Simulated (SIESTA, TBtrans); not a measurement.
## Green-function transport: 1,4-benzenediamine between adatoms on two Au(111) faces, 3 x 3 cell

A study of how the conductance of 1,4-benzenediamine between adatoms on two Au(111) faces, 3 x 3 cell changes with the level of theory. The current runs along the third cell vector; the first and last atoms are layers of the leads.

Main program and level: SIESTA 5.4.2 and TBtrans 5.4.2; PBE, numerical atomic orbitals (DZP), PseudoDojo norm-conserving files converted to PSML; other levels are named step by step, in the first sound run; inputs show where later runs differ.

This is a report of a sequence of runs, with most program output left out.

### 1. Starting point

The cell holds 90 atoms: 74 Au, 8 H, 2 N and 6 C. Its edges and angles: a = 8.846 Å, b = 8.846 Å, c = 29.981 Å, α = 90.0°, β = 90.0°, γ = 60.0°. Regions: left electrode layer, 27 atoms (27 Au); scattering region, 36 atoms (20 Au, 8 H, 2 N and 6 C); right electrode layer, 27 atoms (27 Au). The structure's axis is c.

### 2. Bulk run of the lead

First the electrode alone: a periodic run of one principal layer, saved for the self-energies. Its Fermi level is the reference for all that follows.

Input file ELEC.fdf:

```
SystemLabel ELEC
NumberOfAtoms 27
NumberOfSpecies 4
%block ChemicalSpeciesLabel
  1 79 Au
  2 1 H
  3 7 N
  4 6 C
%endblock ChemicalSpeciesLabel
LatticeConstant 1.0 Ang
%block LatticeVectors
  8.845906 0.000000 0.000000
  4.422953 7.660779 0.000000
  0.000000 0.000000 7.222652
%endblock LatticeVectors
AtomicCoordinatesFormat Ang
%block AtomicCoordinatesAndAtomicSpecies
  0.000000 0.000000 1.203775 1
  1.474318 2.553593 1.203775 1
  2.948635 5.107186 1.203775 1
  2.948635 0.000000 1.203775 1
  4.422953 2.553593 1.203775 1
  5.897271 5.107186 1.203775 1
  5.897271 0.000000 1.203775 1
  7.371588 2.553593 1.203775 1
  8.845906 5.107186 1.203775 1
  1.474318 0.851198 3.611326 1
  2.948635 3.404791 3.611326 1
  4.422953 5.958384 3.611326 1
  4.422953 0.851198 3.611326 1
  5.897271 3.404791 3.611326 1
  7.371588 5.958384 3.611326 1
  7.371588 0.851198 3.611326 1
  8.845906 3.404791 3.611326 1
  10.320223 5.958384 3.611326 1
  2.948635 1.702395 6.018877 1
  4.422953 4.255988 6.018877 1
  5.897271 6.809581 6.018877 1
  5.897271 1.702395 6.018877 1
  7.371588 4.255988 6.018877 1
  8.845906 6.809581 6.018877 1
  8.845906 1.702395 6.018877 1
  10.320223 4.255988 6.018877 1
  11.794541 6.809581 6.018877 1
%endblock AtomicCoordinatesAndAtomicSpecies
XC.Functional GGA
XC.Authors PBE
PAO.BasisSize DZP
PAO.EnergyShift 0.01 Ry
PAO.SplitNorm 0.15
Mesh.Cutoff 300 Ry
ElectronicTemperature 300 K
Spin non-polarized
MaxSCFIterations 200
SCF.MustConverge true
SCF.DM.Tolerance 0.0001
SCF.H.Tolerance 0.001 eV
SCF.Mixer.Method Pulay
SCF.Mixer.Weight 0.05
SCF.Mixer.History 10
WriteMullikenPop 1
%block kgrid.MonkhorstPack
  4 0 0 0.0
  0 4 0 0.0
  0 0 14 0.0
%endblock kgrid.MonkhorstPack
Diag.ParallelOverK true
TS.HS.Save true
TS.DE.Save true
```

The run is started by

```
$ OMP_NUM_THREADS=1 mpirun -n 4 siesta ELEC.fdf > dzp.lead.out
```

Elapsed: 3.3 min, on 4 MPI ranks of Arm Neoverse V1, shared host; peak memory 1.1 GiB.

This step gave:

```
free energy                                    : -108849.9761 eV
Fermi energy                                   : -1.566 eV
orbitals                                       : 513
largest coupling past the next principal layer : 0 eV
```

SIESTA lists orbital radii in bohr. The longest on the lead's atoms, 6.13 bohr, is 3.24 Å, so two such orbitals overlap up to 6.49 Å; the nearest atoms of layers two apart are 9.78 Å apart. The projectors of the pseudopotentials let the Hamiltonian reach a little farther than the overlap.

The open system couples each principal layer to its neighbours alone. The stored Hamiltonian has no element past the next layer.

### 3. Self-consistent junction, 0 V, case PBE, DZP

This step: PBE, numerical atomic orbitals (DZP), PseudoDojo norm-conserving files converted to PSML; periodic run of the junction (SIESTA 5.4.2).

The junction runs as a periodic cell, and its Hamiltonian is saved for the transmission.

Input file DEV.fdf:

```
SystemLabel DEV
NumberOfAtoms 90
NumberOfSpecies 4
%block ChemicalSpeciesLabel
  1 79 Au
  2 1 H
  3 7 N
  4 6 C
%endblock ChemicalSpeciesLabel
LatticeConstant 1.0 Ang
%block LatticeVectors
  8.845906 0.000000 0.000000
  4.422953 7.660779 0.000000
  0.000000 0.000000 29.980745
%endblock LatticeVectors
AtomicCoordinatesFormat Ang
%block AtomicCoordinatesAndAtomicSpecies
  0.000000 0.000000 1.203775 1
  1.474318 2.553593 1.203775 1
  2.948635 5.107186 1.203775 1
  2.948635 0.000000 1.203775 1
  4.422953 2.553593 1.203775 1
  5.897271 5.107186 1.203775 1
  5.897271 0.000000 1.203775 1
  7.371588 2.553593 1.203775 1
  8.845906 5.107186 1.203775 1
  1.474318 0.851198 3.611326 1
  2.948635 3.404791 3.611326 1
  4.422953 5.958384 3.611326 1
  4.422953 0.851198 3.611326 1
  5.897271 3.404791 3.611326 1
  7.371588 5.958384 3.611326 1
  7.371588 0.851198 3.611326 1
  8.845906 3.404791 3.611326 1
  10.320223 5.958384 3.611326 1
  2.948635 1.702395 6.018877 1
  4.422953 4.255988 6.018877 1
  5.897271 6.809581 6.018877 1
  5.897271 1.702395 6.018877 1
  7.371588 4.255988 6.018877 1
  8.845906 6.809581 6.018877 1
  8.845906 1.702395 6.018877 1
  10.320223 4.255988 6.018877 1
  11.794541 6.809581 6.018877 1
  4.422953 2.553593 8.185672 1
  4.422742 0.867931 9.670022 2
  5.882901 1.710974 9.670022 2
  4.906609 1.715896 9.947603 3
  4.704423 2.066084 11.287119 4
  6.501573 3.250936 11.436275 2
  2.779758 1.102086 11.436277 2
  5.590570 2.928947 11.932631 4
  3.514095 1.730063 11.932632 4
  5.331808 3.377124 13.233012 4
  3.255334 2.178239 13.233013 4
  6.066143 4.005102 13.729366 2
  2.344331 1.856252 13.729368 2
  4.141481 3.041103 13.878525 4
  3.939296 3.391290 15.218042 3
  4.423162 4.239255 15.495622 2
  2.963004 3.396211 15.495622 2
  4.422953 2.553593 16.979972 1
  1.474318 0.851198 19.146768 1
  2.948635 3.404791 19.146768 1
  4.422953 5.958384 19.146768 1
  4.422953 0.851198 19.146768 1
  5.897271 3.404791 19.146768 1
  7.371588 5.958384 19.146768 1
  7.371588 0.851198 19.146768 1
  8.845906 3.404791 19.146768 1
  10.320223 5.958384 19.146768 1
  2.948635 1.702395 21.554318 1
  4.422953 4.255988 21.554318 1
  5.897271 6.809581 21.554318 1
  5.897271 1.702395 21.554318 1
  7.371588 4.255988 21.554318 1
  8.845906 6.809581 21.554318 1
  8.845906 1.702395 21.554318 1
  10.320223 4.255988 21.554318 1
  11.794541 6.809581 21.554318 1
  0.000000 0.000000 23.961869 1
  1.474318 2.553593 23.961869 1
  2.948635 5.107186 23.961869 1
  2.948635 0.000000 23.961869 1
  4.422953 2.553593 23.961869 1
  5.897271 5.107186 23.961869 1
  5.897271 0.000000 23.961869 1
  7.371588 2.553593 23.961869 1
  8.845906 5.107186 23.961869 1
  1.474318 0.851198 26.369419 1
  2.948635 3.404791 26.369419 1
  4.422953 5.958384 26.369419 1
  4.422953 0.851198 26.369419 1
  5.897271 3.404791 26.369419 1
  7.371588 5.958384 26.369419 1
  7.371588 0.851198 26.369419 1
  8.845906 3.404791 26.369419 1
  10.320223 5.958384 26.369419 1
  2.948635 1.702395 28.776970 1
  4.422953 4.255988 28.776970 1
  5.897271 6.809581 28.776970 1
  5.897271 1.702395 28.776970 1
  7.371588 4.255988 28.776970 1
  8.845906 6.809581 28.776970 1
  8.845906 1.702395 28.776970 1
  10.320223 4.255988 28.776970 1
  11.794541 6.809581 28.776970 1
%endblock AtomicCoordinatesAndAtomicSpecies
XC.Functional GGA
XC.Authors PBE
PAO.BasisSize DZP
PAO.EnergyShift 0.01 Ry
PAO.SplitNorm 0.15
Mesh.Cutoff 300 Ry
ElectronicTemperature 300 K
Spin non-polarized
MaxSCFIterations 200
SCF.MustConverge true
SCF.DM.Tolerance 0.0001
SCF.H.Tolerance 0.001 eV
SCF.Mixer.Method Pulay
SCF.Mixer.Weight 0.05
SCF.Mixer.History 10
WriteMullikenPop 1
%block kgrid.MonkhorstPack
  4 0 0 0.0
  0 4 0 0.0
  0 0 2 0.0
%endblock kgrid.MonkhorstPack
%block TS.Elecs
  Left
  Right
%endblock TS.Elecs
%block TS.Elec.Left
  HS ELEC.TSHS
  chemical-potential Left
  semi-inf-direction -A3
  electrode-position 1
  bulk false
  Eta 0.0001 eV
  Out-of-core true
  tbt.Out-of-core false
%endblock TS.Elec.Left
%block TS.Elec.Right
  HS ELEC.TSHS
  chemical-potential Right
  semi-inf-direction +A3
  electrode-position end -1
  bulk false
  Eta 0.0001 eV
  Out-of-core true
  tbt.Out-of-core false
%endblock TS.Elec.Right
%block TS.ChemPots
  Left
  Right
%endblock TS.ChemPots
%block TS.ChemPot.Left
  mu V/2
  contour.eq
    begin
      C-Left
      T-Left
    end
%endblock TS.ChemPot.Left
%block TS.Contour.C-Left
  part circle
  from -130.0 eV + V/2 to -10 kT + V/2
  points 40
  method g-legendre
%endblock TS.Contour.C-Left
%block TS.Contour.T-Left
  part tail
  from prev to inf
  points 10
  method g-fermi
%endblock TS.Contour.T-Left
%block TS.ChemPot.Right
  mu -V/2
  contour.eq
    begin
      C-Right
      T-Right
    end
%endblock TS.ChemPot.Right
%block TS.Contour.C-Right
  part circle
  from -130.0 eV - V/2 to -10 kT - V/2
  points 40
  method g-legendre
%endblock TS.Contour.C-Right
%block TS.Contour.T-Right
  part tail
  from prev to inf
  points 10
  method g-fermi
%endblock TS.Contour.T-Right
TS.Elecs.Neglect.Principal true
TS.Contours.Eq.Pole 2.5 eV
%block TS.Contours.nEq
  neq
%endblock TS.Contours.nEq
%block TS.Contour.nEq.neq
  part line
  from -|V|/2 - 5 kT to |V|/2 + 5 kT
  delta 0.02 eV
  method mid-rule
%endblock TS.Contour.nEq.neq
SaveElectrostaticPotential true
DM.UseSaveDM true
SolutionMethod diagon
TS.HS.Save true
```

The run is started by

```
$ OMP_NUM_THREADS=1 mpirun -n 4 siesta DEV.fdf > dzp.scf0.out
```

It took 47 min on 4 MPI ranks; peak memory 1.7 GiB.

This step gave:

- free energy: -299988.9571 eV
- Fermi energy: -2.117 eV
- orbitals: 1550

This run is periodic; the leads' self-energies come in only at the next step. The largest force on an atom between the electrode layers is 3.6 eV/Å, so this geometry lies far from its minimum at this level.

### 4. Transmission at zero bias, case PBE, DZP

This step: PBE, numerical atomic orbitals (DZP), PseudoDojo norm-conserving files converted to PSML; Hamiltonian of the periodic cell between leads' self-energies (TBtrans 5.4.2).

T(E) comes from the Green function of the saved Hamiltonian with both leads attached, energy by energy.

Input file TBT.fdf:

```
TS.Voltage 0 eV
TBT.HS DEV.TSHS
%block TBT.k
  4 0 0 0.0
  0 4 0 0.0
  0 0 1 0.0
%endblock TBT.k
%block TBT.Contour.line
  from -1.02 eV to 1.02 eV
  delta 0.04 eV
  method mid-rule
%endblock TBT.Contour.line
TBT.T.Bulk true
TBT.DOS.Gf true
TBT.T.Eig 3
TBT.Elecs.Eta 0.0001 eV
%include DEV.fdf
```

The run is started by

```
$ OMP_NUM_THREADS=1 mpirun -n 4 tbtrans TBT.fdf > dzp.tbt0.out
```

Run time: 32 min. Hardware: 4 MPI ranks; peak memory 0.64 GiB.

This step gave:

* transmission at the Fermi level: 0.03896
* open channels of the lead: 7.685
* conductance: 0.03933 G₀
* thermopower: -7.314 μV/K

One spin. Transmission against energy, zero at the Fermi level:

energy (eV), transmission and a bar from the least value:
```
   -1.000      0.046 ########
   -0.920      0.042 ######
   -0.800      0.039 #####
   -0.720      0.038 #####
   -0.600      0.040 ######
   -0.520      0.048 ########
   -0.440      0.062 #############
   -0.400      0.064 #############
   -0.320      0.044 #######
   -0.240      0.036 #####
   -0.160      0.036 ####
   -0.040      0.038 #####
    0.000      0.039 #####
    0.040      0.041 ######
    0.160      0.051 #########
    0.240      0.114 ##############################
    0.320      0.049 #########
    0.440      0.023 
    0.520      0.024 
    0.600      0.026 #
    0.720      0.031 ###
    0.800      0.035 ####
    0.920      0.043 #######
    1.000      0.050 #########
```

At the mean Fermi level; k in fractions of b1, b2. Transmission by k:

```
   k1         k2  weight        t
-0.25  -2.69e-17   0.125  0.05277
    0          0  0.0625  1.47e-4
  0.5   5.37e-17  0.0625  0.03633
-0.25       0.25   0.125  0.03416
    0       0.25   0.125  0.05247
 0.25       0.25   0.125  0.05246
  0.5       0.25   0.125  0.03948
-0.25        0.5   0.125  0.03012
    0        0.5  0.0625  0.02989
  0.5        0.5  0.0625  0.03409
```

One spin. Open channels of the lead against energy, zero at the Fermi level:

```
energy (eV)  open channels of the lead
     -1.000                       5.69
     -0.920                       5.69
     -0.800                       5.69
     -0.720                       5.69
     -0.600                       5.81
     -0.520                       5.81
     -0.440                       6.56
     -0.320                       7.68
     -0.240                       7.68
     -0.160                       7.68
     -0.040                       7.68
      0.000                       7.68
      0.040                       7.68
      0.160                       7.68
      0.240                       7.31
      0.320                       7.31
      0.440                       7.31
      0.520                       7.31
      0.600                       7.31
      0.720                       7.31
      0.800                       7.31
      0.920                       7.31
      1.000                       7.31
```

Table of eigenchannel transmission by energy, zero at the Fermi level:

```
energy (eV)  channel 1  channel 2
     -1.000     0.0456     2.1e-6
     -0.920     0.0423     2.1e-6
     -0.880     0.0409     2.1e-6
     -0.800     0.0390     2.3e-6
     -0.720     0.0379     2.5e-6
     -0.640     0.0371     2.6e-6
     -0.600     0.0396     2.8e-6
     -0.520     0.0476     3.1e-6
     -0.440     0.0617     3.5e-6
     -0.360     0.0556     4.1e-6
     -0.320     0.0439     4.4e-6
     -0.240     0.0365     5.3e-6
     -0.160     0.0361     6.4e-6
     -0.120     0.0364     7.0e-6
     -0.040     0.0378     8.3e-6
      0.000     0.0390     9.0e-6
      0.040     0.0406     9.8e-6
      0.120     0.0459     1.2e-5
      0.160     0.0508     1.3e-5
      0.240      0.114     1.5e-5
      0.320     0.0490     1.8e-5
      0.360     0.0270     1.9e-5
      0.440     0.0228     2.3e-5
      0.520     0.0242     2.7e-5
      0.600     0.0263     3.5e-5
      0.640     0.0276     4.0e-5
      0.720     0.0307     5.3e-5
      0.800     0.0346     7.3e-5
      0.880     0.0396     1.1e-4
      0.920     0.0426     1.3e-4
      1.000     0.0501     2.0e-4
```

The conductance is 0.0393 G0. At the Fermi level one eigenchannel carries it, with T = 0.039 (means over the transverse mesh). The thermopower is negative, since T(E) rises through the Fermi level. By hand: With G0 = 2e²/h = 77.48 µS, G = 0.0393 × 77.48 µS = 3.05 µS, a resistance of 328 kΩ a cell. Mott's formula S = −(π²k²T/3e) d ln T/dE has the factor 7.33 µV/K × eV at 300 K; T(−0.05 eV) = 0.03757 and T(+0.05 eV) = 0.04112 give a slope of 0.903 per eV and S ≈ -6.62 µV/K, against -7.31 from the full integral.

### 5. The junction at zero bias, case basis SZP

This step: PBE, numerical atomic orbitals (SZP), PseudoDojo norm-conserving files converted to PSML; periodic run of the junction (SIESTA 5.4.2).

Changed here: basis SZP. A smaller basis is cheaper as a rule and a larger one more complete; the conductance shows what that is worth. The electrode was run again at this level first.

Changes to DEV.fdf since step 3:

```diff
@@ -110,3 +110,3 @@
 XC.Authors PBE
-PAO.BasisSize DZP
+PAO.BasisSize SZP
 PAO.EnergyShift 0.01 Ry
```

The run is started by

```
$ OMP_NUM_THREADS=1 mpirun -n 4 siesta DEV.fdf > szp.scf0.out
```

It took 18 min on 4 MPI ranks; peak memory 1.4 GiB.

Numbers from this step:

* free energy: -299941.8858 eV
* Fermi energy: -2.038 eV
* orbitals: 1066

The largest force on an atom between the electrode layers is 4.3 eV/Å, so this geometry lies far from its minimum at this level.

### 6. Transmission at zero bias, case basis SZP

This step: PBE, numerical atomic orbitals (SZP), PseudoDojo norm-conserving files converted to PSML; Hamiltonian of the periodic cell between leads' self-energies (TBtrans 5.4.2).

TBT.fdf is that of step 4.

The run is started by

```
$ OMP_NUM_THREADS=1 mpirun -n 4 tbtrans TBT.fdf > szp.tbt0.out
```

Elapsed: 11 min, on 4 MPI ranks; peak memory 0.4 GiB.

This step gave:

```
transmission at the Fermi level : 0.05388
conductance                     : 0.05516 G₀
thermopower                     : -21.10 μV/K
```

One spin. Table of transmission by energy, zero at the Fermi level:

```
energy (eV)  transmission
     -1.000        0.0245
     -0.920        0.0244
     -0.800        0.0252
     -0.720        0.0263
     -0.600        0.0322
     -0.520        0.0406
     -0.440        0.0478
     -0.320        0.0384
     -0.240        0.0372
     -0.160        0.0401
     -0.040        0.0492
      0.000        0.0539
      0.040        0.0600
      0.160         0.129
      0.200         0.153
      0.240         0.118
      0.320         0.102
      0.440        0.0659
      0.520        0.0844
      0.600         0.115
      0.720         0.204
      0.800         0.323
      0.920         0.866
      0.960         0.908
      1.000         0.718
```

The conductance is 0.0552 G0, 40 % over that of the case PBE, DZP. At the Fermi level one eigenchannel carries it, with T = 0.054 (means over the transverse mesh). The thermopower is negative, since T(E) rises through the Fermi level. By hand: Mott's formula S = −(π²k²T/3e) d ln T/dE has the factor 7.33 µV/K × eV at 300 K; T(−0.05 eV) = 0.04823 and T(+0.05 eV) = 0.06206 give a slope of 2.52 per eV and S ≈ -18.5 µV/K, against -21.1 from the full integral.

### 7. The ladder of levels

This step: transmission of one junction over levels of basis, functional and code, with cost (SIESTA post-processed).

The levels are set side by side. They share one geometry, unless a row names other leads, so they differ by the settings that each row names.

Times from shared hosts. Ladder, by row:

```
    level  program  T at E_F, sum over listed spins  conductance (G0)  r.m.s. of T(E) from the first row  core-minutes, all zero-bias steps
 PBE, DZP  TBtrans                          0.03896           0.03933                                  0                              329.6
basis SZP  TBtrans                          0.05388           0.05516                             0.2235                              119.2
```

1e-10 stands for smaller values and for energies where a level's lead has no channel. The transmission by energy, zero at the Fermi level:

```
energy (eV)  PBE, DZP  basis SZP
     -1.000    0.0456     0.0245
     -0.920    0.0423     0.0244
     -0.800    0.0390     0.0252
     -0.720    0.0379     0.0263
     -0.600    0.0396     0.0322
     -0.520    0.0476     0.0406
     -0.440    0.0617     0.0478
     -0.400    0.0636     0.0465
     -0.320    0.0439     0.0384
     -0.240    0.0365     0.0372
     -0.160    0.0361     0.0401
     -0.040    0.0378     0.0492
      0.000    0.0390     0.0539
      0.040    0.0406     0.0600
      0.160    0.0508      0.129
      0.240     0.114      0.118
      0.320    0.0490      0.102
      0.440    0.0229     0.0659
      0.520    0.0243     0.0844
      0.600    0.0264      0.115
      0.720    0.0307      0.204
      0.800    0.0347      0.323
      0.920    0.0427      0.866
      1.000    0.0503      0.718
```

### 8. Outcome

```
conductance, PBE, DZP  : 0.0393 G₀
conductance, basis SZP : 0.0552 G₀
```

**Reading.** The conductance is 0.0393 G0 by PBE, DZP and spans 0.0393 (PBE, DZP) to 0.0552 G0 (basis SZP) over the 2 levels of the ladder counted here; side tests aren't counted. So the choice matters moderately. Among rungs that give a conductance the cost spans 119 to 330 core-minutes on shared hosts, where costs within about 30 % count as alike and the number of cycles enters too; no other level comes within 10 % of the conductance by PBE, DZP. The geometry stands as built, unrelaxed; at zero bias the first case bears forces up to 3.6 eV/Å on atoms away from the electrode layers. Semilocal functionals misplace molecular levels, as a rule towards the Fermi level. The lower face lies in the electrode layer itself, so the junction's own Hamiltonian is kept there and the leads enter by their self-energies alone. The transverse mesh and the energy step were not refined, so the conductance is not shown to be converged. Spin-orbit coupling is left out. Of the session's 7 records, 1 is not shown: repeated electrode runs and relaxations, cycles of the same form as earlier ones, some side tests of settings, or summaries that rest on unsound runs.

[Logs are printed without paths, hosts, clocks, repeated set-up lines and the standing remarks that a program may print on its own settings, such as how far it seeks lower states.]

[Hosts, paths, dates, database ids (printed as entryN), source tags and the programs' standing remarks are cut or masked in the printed files.]
